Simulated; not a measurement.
# linear Na chain: one chain at several levels of theory, part 2 of 4

Aim: how far do the period, the moment and the conductance of the linear Na chain depend on the functional, the datasets and spin-orbit coupling, and at what cost?

DFT PBE, plane waves, PAW; relaxation of a chain's period (the session's first sound run).

So far. Step 2 (The relaxed wire, level PBE, cutoff 420 eV): The cell's length comes to 3.370 Å with no moment.

## (3) The wire at its relaxed period, level PBE, cutoff 420 eV

This step: DFT PBE, plane waves, PAW; channels and complex bands of a perfect chain.

At the relaxed period the Bloch states of the perfect chain are found at each energy: those that move forward count the open channels, and those that decay describe how a disturbance dies away inside the wire itself. An energy step of 0.035 eV is under the 0.039 eV that the program asks for its thermal average at 300 K.

input.yaml reads:

```yaml
crystal:
  lattice:
    - [7.5, 0.0, 0.0]
    - [0.0, 7.5, 0.0]
    - [0.0, 0.0, 3.3696131931]
  atoms:
    - { symbol: Na, position: [0.5, 0.5, 0.0] }
kpoints:
  mp_grid: { grid: [1, 1, 24] }
  band_path: { path: ["Γ", Z], npoints: 60 }
scf:
  occupations: { method: fermi_dirac, width: 0.05 }
hamiltonian:
  xc: pbe
output:
  transmission:
    e_range: [-2, 2]
    de: 0.035
    kmesh: [1, 1]
    reduced_basis: true
    leads: [[0, 0]]
  dos: { projected: true, e_range: [-6, 4] }
  write_potential: true
  write_density: true
  volumetric_format: npy
  elf: true
```

Command:

```bash
> dft run input.yaml --threads 4 --pin off --max-ram 8192MiB --backend cpu --events-out ev --progress --plain --runs-dir out
```

Numbers of over 12 decimals in the logs are rounded to 6 here.

The log of the run:

```text
[...]
Crystal: 1 atoms, lattice volume = 189.541 Å³
Basis set: ecut = 420 eV, 3715 PW (Γ)
Bands: 9, of which v1, the nominal top of the filled ones, is band 5 counted from 1 (4 counted from 0)
Symmetry: 16 space group operations
[...]
k-points: 13 of 24
[...]
SCF iter   1: F=—  HF=-1485.946001 eV  |F-HF|=—  |Δ(HF+E_count)|=         —  Δρ=9.29e-4  dr2=1.41e-2  ethr=1.77e-3  ⟨swp⟩=5.4  Hψ=729  notcnv=0
[...]
SCF iter   6: F=-1485.946400 eV  HF=-1485.946400 eV  |F-HF|=5.25e-8  |Δ(HF+E_count)|=   1.08e-6  Δρ=2.23e-6  dr2=1.00e-8  ethr=1.11e-9  ⟨swp⟩=4.8  Hψ=487  notcnv=0
SCF 1 converged in 6 iterations: F = -1485.946400 eV  dr2 = 1.00e-8
[...]
NSCF: frozen V_eff on 61 k-points
transmission: 5 of 30 steps passed
transmission: 10 of 30 steps passed
[...]
transmission: 30 of 30 steps passed
WARN: The input density's exchange-correlation potential varies sharply where the density is thin. Do not read a vacuum level from v_tot or v_xc, or from such a field of the output density. On a cell that repeats whose density bears no net charge and no dipole along the vacuum's axis use v_es (v_loc + v_h of the components); under efield.dipole_correction with no amplitude use v_es + v_field, which holds any external [...]
SCF converged after 6 iterations
Free energy (F): -1485.946400 eV
[...]
Internal energy: -1485.940162 eV  (E = F + TS)
E sigma→0 (E₀):  -1485.943281 eV
Entropy (-TS):   -0.006237 eV (-6.237 meV/atom)
Fermi energy:    -2.218510 eV
[...]
--- Band table (eV; the first three rows and the last of 13) ---
[...]
--- Transmission ---
  basis      : 497 plane waves across, 5 finite elements along
  points     : 1, standing for a mesh of 1 x 1
  filling    : by the input's occupations and mesh, since the crystals that have channels conduct as metals do. If one of these is a semiconductor, that mesh has misplaced its level
  energies   : 115 from -2.000000 to 1.990000 eV about the Fermi level, 0.035000 eV apart; the leads are filled to 0.000000 eV, and channels, transmission and decay are at -0.005000 eV
  crystal 0  : Na1, at the sites [0, 0], period 3.3696 Å: whole cells are its period
    offset         : up to 0.0000 Å between an atom of the period and one for which it stands
    filled         : 0.1 meV over the level at which it is neutral
    channels       : 1.000000e0 a spin
    conductance    : 1.3774e14 S/m² at 300 K; may be off by some 0.0 % by where its bands' edges are placed, 0.0 % from the distance to neutral
```

It took 17 s on 4 threads of AMD EPYC 7R43, shared host; peak memory 0.44 GiB.

This step gave:

```
energy at zero smearing                                  : -1485.9433 eV
channels at the energy nearest the Fermi level, one spin : 1
conductance of the lead as this run defines it           : 1.0000 G₀
band gap                                                 : 0 eV
```

Table of open channels of the lead, one spin by energy, zero at the Fermi level:

| energy (eV) | open channels of the lead, one spin |
| --- | --- |
| -0.915 | 0 |
| -0.810 | 1 |
| -0.705 | 1 |
| -0.600 | 1 |
| -0.495 | 1 |
| -0.390 | 1 |
| -0.285 | 1 |
| -0.215 | 1 |
| -0.110 | 1 |
| -0.005 | 1 |
| 0.100 | 1 |
| 0.205 | 1 |
| 0.310 | 1 |
| 0.415 | 1 |
| 0.485 | 1 |
| 0.590 | 1 |
| 0.695 | 1 |
| 0.800 | 1 |
| 0.905 | 1 |
| 1.010 | 1 |
| 1.115 | 1 |
| 1.185 | 1 |
| 1.290 | 1 |
| 1.395 | 1 |
| 1.500 | 1 |
| 1.605 | 1 |
| 1.710 | 1 |
| 1.815 | 1 |
| 1.885 | 1 |

The slowest values at each energy, most degenerate partners merged, listed up to 1.5 1/Å. The Im kz of the slowest decaying states by energy, zero at the Fermi level:

| energy (eV) | decay 1 (Å⁻¹) | decay 2 (Å⁻¹) | decay 3 (Å⁻¹) | decay 4 (Å⁻¹) |
| --- | --- | --- | --- | --- |
| -2.0000 | 0.541 | 1.08 | 1.11 | 1.19 |
| -1.7550 | 0.481 | 1.05 | 1.08 | 1.16 |
| -1.5100 | 0.412 | 1.01 | 1.06 | 1.13 |
| -1.2650 | 0.329 | 0.981 | 1.03 | 1.10 |
| -0.9850 | 0.192 | 0.941 | 0.992 | 1.07 |
| -0.7400 | 0.904 | 0.961 | 1.04 | 1.27 |
| -0.4950 | 0.866 | 0.929 | 1.01 | 1.24 |
| -0.2500 | 0.826 | 0.896 | 0.974 | 1.21 |
| -0.0050 | 0.784 | 0.861 | 0.941 | 1.19 |
| 0.2400 | 0.740 | 0.825 | 0.906 | 1.16 |
| 0.4850 | 0.693 | 0.787 | 0.869 | 1.13 |
| 0.7650 | 0.635 | 0.741 | 0.826 | 1.10 |
| 1.0100 | 0.580 | 0.698 | 0.786 | 1.07 |
| 1.2550 | 0.519 | 0.652 | 0.744 | 1.04 |
| 1.5000 | 0.449 | 0.602 | 0.700 | 1.01 |
| 1.7450 | 0.367 | 0.547 | 0.652 | 0.974 |

The electronic bands at the labelled points (eV, zero at the Fermi level):

| point | band 5 | band 6 | band 7 | band 8 | band 9 |
| --- | --- | --- | --- | --- | --- |
| Γ | -0.84 | 2.24 | 2.24 | 2.90 | 3.36 |
| halfway | 0.00 | 3.03 | 3.03 | 3.70 | 4.19 |
| Z | 2.12 | 2.84 | 5.38 | 5.38 | 5.46 |

The electronic bands as a text plot (rows in eV, shown from -0.8 to 3.4 only):

```
    3.3 |                *****         ***                **
    3.1 |           *****            **                     **
    2.9 |***********              ***                         ***
    2.8 |                    *****
    2.6 |               *****
    2.4 |         ******
    2.2 |*********
    2.0 |                                                     ***
    1.9 |                                                   **
    1.7 |                                                 **
    1.5 |                                               **
    1.3 |                                            ***
    1.2 |                                          **
    1.0 |                                         *
    0.8 |                                       **
    0.6 |                                    ***
    0.5 |                                  **
    0.3 |                               ***
    0.1 |                            ***
   -0.1 |                          **
   -0.2 |                      ****
   -0.4 |                  ****
   -0.6 |             *****
   -0.8 |*************
         Γ                                                      Z
```

ELF in the ca plane at fractional y = 0.500, with atoms of Na within 0.2 Å of it. It is the smooth field of the valence electrons, not physical close to the nuclei.

Values, 24 rows by 14 columns, each cell a mean:
```
0.52 0.52 0.52 0.52 0.52 0.53 0.53 0.53 0.53 0.53 0.52 0.52 0.52 0.52
0.58 0.58 0.58 0.58 0.58 0.59 0.59 0.59 0.59 0.59 0.58 0.58 0.58 0.58
0.67 0.67 0.67 0.68 0.68 0.69 0.69 0.69 0.69 0.69 0.68 0.68 0.67 0.67
0.74 0.75 0.76 0.76 0.78 0.79 0.79 0.79 0.79 0.79 0.77 0.76 0.75 0.75
0.77 0.78 0.80 0.83 0.85 0.86 0.87 0.87 0.87 0.86 0.84 0.82 0.80 0.78
0.59 0.62 0.69 0.78 0.85 0.90 0.92 0.92 0.92 0.89 0.84 0.76 0.68 0.61
0.22 0.26 0.37 0.55 0.75 0.88 0.93 0.94 0.93 0.86 0.72 0.52 0.35 0.25
0.04 0.04 0.06 0.14 0.39 0.75 0.91 0.94 0.90 0.68 0.33 0.13 0.06 0.04
0.13 0.10 0.05 0.04 0.12 0.44 0.80 0.90 0.77 0.35 0.09 0.04 0.06 0.10
0.52 0.46 0.28 0.09 0.05 0.20 0.61 0.82 0.55 0.13 0.05 0.12 0.32 0.48
0.49 0.56 0.56 0.30 0.06 0.10 0.44 0.69 0.36 0.07 0.09 0.35 0.57 0.55
0.22 0.41 0.58 0.42 0.09 0.08 0.37 0.62 0.30 0.06 0.14 0.47 0.57 0.37
0.39 0.51 0.58 0.36 0.07 0.09 0.41 0.66 0.33 0.06 0.11 0.41 0.58 0.49
0.58 0.56 0.42 0.16 0.05 0.15 0.53 0.77 0.46 0.09 0.06 0.21 0.45 0.57
0.26 0.20 0.10 0.04 0.07 0.33 0.74 0.88 0.70 0.24 0.06 0.05 0.11 0.21
0.04 0.04 0.05 0.09 0.27 0.65 0.88 0.93 0.87 0.57 0.22 0.08 0.04 0.04
0.10 0.12 0.20 0.37 0.64 0.85 0.93 0.95 0.92 0.82 0.59 0.34 0.18 0.11
0.48 0.52 0.61 0.73 0.83 0.90 0.93 0.93 0.93 0.89 0.82 0.71 0.60 0.51
0.72 0.74 0.78 0.82 0.86 0.88 0.89 0.90 0.89 0.88 0.86 0.82 0.77 0.74
0.77 0.77 0.78 0.79 0.80 0.82 0.82 0.82 0.82 0.81 0.80 0.79 0.78 0.77
0.70 0.70 0.71 0.71 0.72 0.73 0.73 0.73 0.73 0.72 0.72 0.71 0.70 0.70
0.61 0.61 0.61 0.62 0.62 0.62 0.62 0.62 0.62 0.62 0.62 0.62 0.61 0.61
0.54 0.54 0.54 0.54 0.54 0.54 0.54 0.54 0.54 0.54 0.54 0.54 0.54 0.54
0.51 0.50 0.50 0.51 0.51 0.51 0.51 0.51 0.51 0.51 0.51 0.51 0.50 0.50
```
Columns run along c (3.4 Å), rows up along a (7.5 Å). Atoms in or near the plane, at fractional coordinates: Na at (0.00, 0.50).

Valence density in the ca plane at fractional y = 0.500, with atoms of Na within 0.2 Å of it. It is the smooth field of the valence electrons, not physical close to the nuclei.

Ten steps, logarithmic in the rise over the least value, from '0' (0 e/Å³) to '9' (19 e/Å³), each cell a mean:
```
00000000000000000
00000000000000000
00000000000000000
00000000000000000
00000000000000000
00000000000000000
00000000000000000
00000000000000000
10000000000000000
43210000000000123
88631000000001368
99852000000002589
98741000000001478
66421000000001246
11100000000000011
00000000000000000
00000000000000000
00000000000000000
00000000000000000
00000000000000000
00000000000000000
00000000000000000
00000000000000000
00000000000000000
```
Columns run along c (3.4 Å), rows up along a (7.5 Å). Atoms in or near the plane, at fractional coordinates: Na at (0.00, 0.50).

Electrostatic potential energy in the ca plane at fractional y = 0.500, with atoms of Na within 0.2 Å of it. With pseudopotentials it is smooth inside the atoms' cores, unlike the true potential.

Values in eV, 24 rows by 14 columns, each cell a mean:
```
  1   1   1   1   1   1   1   1   1   1   1   1   1   1
  1   1   1   1   1   1   1   1   1   1   1   1   1   1
  1   1   1   1   1   1   1   1   1   1   1   1   1   1
  1   1   1   1   1   1   1   1   1   1   1   1   1   1
  0   1   1   1   1   1   1   1   1   1   1   1   1   1
  0   0   0   0   0   1   1   1   1   0   0   0   0   0
 -1  -1  -1   0   0   0   0   0   0   0   0   0  -1  -1
 -3  -3  -2  -2  -1   0   0   0   0  -1  -1  -2  -2  -3
 -7  -6  -5  -3  -2  -1  -1  -1  -1  -1  -2  -3  -5  -6
-20 -16 -10  -6  -4  -2  -1  -1  -1  -2  -4  -7 -11 -17
-50 -45 -27 -11  -5  -3  -2  -2  -2  -3  -6 -13 -30 -47
-53 -53 -39 -16  -7  -3  -2  -2  -2  -4  -8 -19 -44 -53
-53 -50 -33 -13  -6  -3  -2  -2  -2  -4  -7 -15 -37 -51
-33 -27 -15  -8  -4  -2  -2  -1  -2  -3  -5  -9 -17 -29
 -9  -8  -6  -4  -3  -2  -1  -1  -1  -2  -3  -4  -6  -8
 -4  -3  -3  -2  -1  -1   0   0   0  -1  -1  -2  -3  -4
 -2  -1  -1  -1   0   0   0   0   0   0   0  -1  -1  -1
  0   0   0   0   0   0   0   1   0   0   0   0   0   0
  0   0   0   0   1   1   1   1   1   1   1   0   0   0
  1   1   1   1   1   1   1   1   1   1   1   1   1   1
  1   1   1   1   1   1   1   1   1   1   1   1   1   1
  1   1   1   1   1   1   1   1   1   1   1   1   1   1
  1   1   1   1   1   1   1   1   1   1   1   1   1   1
  1   1   1   1   1   1   1   1   1   1   1   1   1   1
```
Columns run along c (3.4 Å; values clipped at the 3rd and 97th percentile), rows up along a (7.5 Å). Atoms in or near the plane, at fractional coordinates: Na at (0.00, 0.50).

By hand: the program gives 1.3774 × 10^14 S/m² over the cell's cross-section of 56.25 Å² = 5.625 × 10^-19 m², so one cell conducts 7.748 × 10^-5 S. Divided by G0 = 2e²/h = 7.748 × 10^-5 S this is 1.000 G0, a resistance of 12.9 kΩ.

At the computed energy nearest the Fermi level there are 1 channel a spin, and the thermal average gives 1.000 G₀.

## (4) Relaxing the period

This step: DFT LDA, plane waves, PAW; relaxation of a chain's period.

The relaxation is repeated under another functional. LDA has no gradient terms and tends to overbind, so it marks the short end of the likely bond lengths.

input.yaml reads:

```yaml
crystal:
  lattice:
    - [7.5, 0.0, 0.0]
    - [0.0, 7.5, 0.0]
    - [0.0, 0.0, 3.0876]
  atoms:
    - { symbol: Na, position: [0.5, 0.5, 0.0], spin: 0.5 }
magnetization:
  spin_polarized: true
kpoints:
  mp_grid: { grid: [1, 1, 26] }
scf:
  occupations: { method: fermi_dirac, width: 0.05 }
hamiltonian:
  xc: lda
relax:
  cell: { fix: [a, b, alpha, beta, gamma] }
  max_steps: 60
```

The log of the run:

```text
[...]
Crystal: 1 atoms, lattice volume = 173.678 Å³
Basis set: ecut = 420 eV, 3395 PW (Γ)
Bands: 9, of which v1, the nominal top of the filled ones, is band 5 counted from 1 (4 counted from 0)
Symmetry: 16 space group operations
[...]
k-points: 14 of 26
[...]
Starting moments: Σ|m| = 0.5 μB on 1 of 1 site
[...]
-0.382712       0.000000       0.000000
        0.000000      -0.382712       0.000000
        0.000000       0.000000       0.007795
  P = ⅓ Tr σ = -0.2525 GPa (-2.525 kbar)
--- Relaxed structure (4 steps of the walk, 4 accepted, 1 SCFs on fresh bases) ---
[...]
cell:  # Å, volume = 183.3602 Å³
    - [7.5, 0.0, 0.0]
    - [0.0, 7.5, 0.0]
    - [0.0, 0.0, 3.259736]
  atoms:
    - { symbol: Na, position: [0.5, 0.5, 0.0] }
[key lines of the parts left out:]
SCF converged after 6 iterations
Magnetization: -0.0000 μB (4.5000 up, 4.5000 down)
Free energy (F): -1466.059694 eV
Fermi energy:    -2.318674 eV
```

It took 14 s on 4 threads; peak memory 0.35 GiB; 25 s of CPU time.

The steps of the relaxation:

| step | energy less that of the first step (eV) | largest force component (eV/Å) | pressure (GPa) | volume (Å³) |
| --- | --- | --- | --- | --- |
| 1 | 0.0000 | 0.0000 | -0.15 | 173.68 |
| 2 | -0.0021 | 0.0000 | -0.16 | 174.69 |
| 3 | -0.0101 | 0.0000 | -0.24 | 182.25 |
| 4 | -0.0102 | 0.0000 | -0.25 | 183.36 |
| 5* | -0.0103 | 0.0000 | -0.25 | 183.36 |

Relaxation steps marked * repeat the geometry before them on a plane-wave basis chosen anew for their cell, so energy and pressure can jump there.

| cell as run | before | after | change |
| --- | --- | --- | --- |
| c (Å) | 3.088 | 3.260 | +5.6 % |

The relaxed structure:

```xyz
1
Lattice="7.5000 0.0000 0.0000 0.0000 7.5000 0.0000 0.0000 0.0000 3.2597" Properties=species:S:1:pos:R:3
Na    3.7500    3.7500    0.0000
```

The cell's length comes to 3.260 Å, -3.3 % against the first run, with no moment.

The cell grew by 5.6 % in its periodic edges.

## (5) The perfect wire, level LDA, cutoff 420 eV

This step: DFT LDA, plane waves, PAW; channels and complex bands of a perfect chain.

The channels are counted again under LDA, at the period that it gave.

input.yaml reads:

```yaml
crystal:
  lattice:
    - [7.5, 0.0, 0.0]
    - [0.0, 7.5, 0.0]
    - [0.0, 0.0, 3.2597363713]
  atoms:
    - { symbol: Na, position: [0.5, 0.5, 0.0] }
kpoints:
  mp_grid: { grid: [1, 1, 25] }
  band_path: { path: ["Γ", Z], npoints: 60 }
scf:
  occupations: { method: fermi_dirac, width: 0.05 }
hamiltonian:
  xc: lda
output:
  transmission:
    e_range: [-2, 2]
    de: 0.035
    kmesh: [1, 1]
    reduced_basis: true
    leads: [[0, 0]]
  dos: { projected: true, e_range: [-6, 4] }
```

The log of the run:

```text
[...]
Crystal: 1 atoms, lattice volume = 183.360 Å³
Basis set: ecut = 420 eV, 3587 PW (Γ)
Bands: 9, of which v1, the nominal top of the filled ones, is band 5 counted from 1 (4 counted from 0)
Symmetry: 16 space group operations
[...]
k-points: 13 of 25
[...]
Fermi energy:    -2.340176 eV
[...]
--- Band table (eV; the first three rows and the last of 13) ---
[...]
--- Transmission ---
  basis      : 497 plane waves across, 5 finite elements along
  points     : 1, standing for a mesh of 1 x 1
[...]
crystal 0  : Na1, at the sites [0, 0], period 3.2597 Å: whole cells are its period
[...]
filled         : 16.9 meV under the level at which it is neutral
    channels       : 1.000000e0 a spin
[...]
[key lines of the parts left out:]
SCF converged after 6 iterations
Free energy (F): -1466.059287 eV
```

Elapsed: 24 s, on 4 threads; peak memory 0.42 GiB.

Open channels of the lead, one spin against energy, zero at the Fermi level:

| energy (eV) | open channels of the lead, one spin |
| --- | --- |
| -2.00 | 0 |
| -1.90 | 0 |
| -1.79 | 0 |
| -1.69 | 0 |
| -1.58 | 0 |
| -1.48 | 0 |
| -1.37 | 0 |
| -1.23 | 0 |
| -1.12 | 0 |
| -1.02 | 0 |
| -0.92 | 0 |
| -0.81 | 1 |
| -0.70 | 1 |
| -0.60 | 1 |
| -0.49 | 1 |
| -0.39 | 1 |
| -0.28 | 1 |
| -0.18 | 1 |
| -0.07 | 1 |
| -0.01 | 1 |
| 0.07 | 1 |
| 0.17 | 1 |
| 0.28 | 1 |
| 0.38 | 1 |
| 0.48 | 1 |
| 0.59 | 1 |
| 0.69 | 1 |
| 0.80 | 1 |
| 0.91 | 1 |
| 1.01 | 1 |
| 1.11 | 1 |
| 1.22 | 1 |
| 1.36 | 1 |
| 1.47 | 1 |
| 1.57 | 1 |
| 1.68 | 1 |
| 1.78 | 1 |
| 1.89 | 1 |
| 1.99 | 1 |

At the computed energy nearest the Fermi level there are 1 channel a spin, and the thermal average gives 1.000 G₀.

## (6) The relaxed wire, cutoff 500 eV

This step: DFT r2SCAN, plane waves, PAW; relaxation of a chain's period.

The relaxation is repeated under another functional. r2SCAN also reads the kinetic-energy density; it often gives larger moments and wider gaps than PBE, at a higher cost. Against the first PBE run of this kind, the cutoff is 500 eV against 420.

input.yaml reads:

```yaml
crystal:
  lattice:
    - [7.5, 0.0, 0.0]
    - [0.0, 7.5, 0.0]
    - [0.0, 0.0, 3.0876]
  atoms:
    - { symbol: Na, position: [0.5, 0.5, 0.0], spin: 0.5 }
magnetization:
  spin_polarized: true
kpoints:
  mp_grid: { grid: [1, 1, 26] }
scf:
  occupations: { method: fermi_dirac, width: 0.05 }
hamiltonian:
  xc: r2scan
relax:
  cell: { fix: [a, b, alpha, beta, gamma] }
  max_steps: 60
```

The log of the run:

```text
[...]
Crystal: 1 atoms, lattice volume = 173.678 Å³
Basis set: ecut = 500 eV, 4435 PW (Γ), exchange–correlation on 240×240×96 points (64 copies of the dense FFT grid, shifted against one another)
Bands: 9, of which v1, the nominal top of the filled ones, is band 5 counted from 1 (4 counted from 0)
Symmetry: 16 space group operations
[...]
-0.454190       0.000000       0.000000
        0.000000      -0.454190       0.000000
        0.000000       0.000000       0.003493
  P = ⅓ Tr σ = -0.3016 GPa (-3.016 kbar)
--- Relaxed structure (6 steps of the walk, 6 accepted, 1 SCFs on fresh bases) ---
[...]
cell:  # Å, volume = 194.2586 Å³
    - [7.5, 0.0, 0.0]
    - [0.0, 7.5, 0.0]
    - [0.0, 0.0, 3.453486]
  atoms:
    - { symbol: Na, position: [0.5, 0.5, 0.0] }
[key lines of the parts left out:]
SCF converged after 17 iterations
Magnetization: 0.0000 μB (4.5000 up, 4.5000 down)
Free energy (F): -1488.097447 eV
Fermi energy:    -2.278480 eV
```

It took 2.1 min on 4 threads; peak memory 0.84 GiB; 3.1 min of CPU time.

The steps of the relaxation:

| step | energy less that of the first step (eV) | largest force component (eV/Å) | pressure (GPa) | volume (Å³) |
| --- | --- | --- | --- | --- |
| 1 | 0.0000 | 0.0000 | -0.08 | 173.68 |
| 2 | -0.0089 | 0.0000 | -0.11 | 175.78 |
| 3 | -0.0328 | 0.0000 | -0.21 | 184.25 |
| 4 | -0.0409 | 0.0000 | -0.28 | 191.72 |
| 5 | -0.0414 | 0.0000 | -0.30 | 193.62 |
| 6 | -0.0414 | 0.0000 | -0.30 | 194.26 |
| 7* | -0.0420 | 0.0000 | -0.30 | 194.26 |

Relaxation steps marked * repeat the geometry before them on a plane-wave basis chosen anew for their cell, so energy and pressure can jump there.

| cell as run | before | after | change |
| --- | --- | --- | --- |
| c (Å) | 3.088 | 3.453 | +11.9 % |

The relaxed structure:

```xyz
1
Lattice="7.5000 0.0000 0.0000 0.0000 7.5000 0.0000 0.0000 0.0000 3.4535" Properties=species:S:1:pos:R:3
Na    3.7500    3.7500    0.0000
```

The cell's length comes to 3.453 Å, +2.5 % against the first run, with no moment.

The cell grew by 11.9 % in its periodic edges.

(Part 2 of 4 ends here.)

[Logs are printed without paths, hosts, clocks, repeated set-up lines and the standing remarks that a program may print on its own settings, such as how far it seeks lower states.]

[Hosts, paths, dates, database ids (printed as entryN), source tags and the programs' standing remarks are cut or masked in the printed files.]
